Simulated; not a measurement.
Entries from a set of simulations; values are calculated unless marked as measured.

```xyz
3
Lattice="4.473 0.000 0.000 -2.237 3.874 0.000 0.000 0.000 21.602" Properties=species:S:1:pos:R:3 subject="1T-PbBrI monolayer in a perpendicular field" method="plane-wave DFT, PBE-D3(BJ), built-in PAW (set soft_1); PAW set soft_1 (and 1 further level or step)" program="unnamed code" settings_of_one_run="cutoff 420 eV, 12×12×1 k-mesh, smearing width 0.02585 eV, 1 layers, stack 1T-PbBrI monolayer, PAW set soft 1" cost="4 runs, 2.7 min in all on 2 threads of Intel Xeon Platinum 8375C at 2.90GHz (Ice Lake), shared host (the runs of this entry)" notes="The program’s warnings: xc potential rough in thin density. Semilocal functionals give gaps that are too small, and excitons are not included. Spin-orbit coupling is left out, which matters for the bands of elements this heavy." gap_without_field="2.76 eV" ionisation_energy_upper_face="6.79 eV" electron_affinity_upper_face="4.02 eV" step_between_the_vacuum_levels="0.250 eV" equivalent_conductor_thickness_atoms_held="5.25 Å"
I     2.237    1.291    9.000
Pb    0.000    0.000   10.959
Br    0.000    2.583   12.602
```

[Logs are printed without paths, hosts, clocks, repeated set-up lines and the standing remarks that a program may print on its own settings, such as how far it seeks lower states.]

[Hosts, paths, dates, database ids (printed as entryN), source tags and the programs' standing remarks are cut or masked in the printed files.]

[Maps of the electrostatic potential energy from the program leave out the sawtooth potential of an applied field or a dipole correction, so their vacuum need not be flat; planar profiles and work functions include it.]
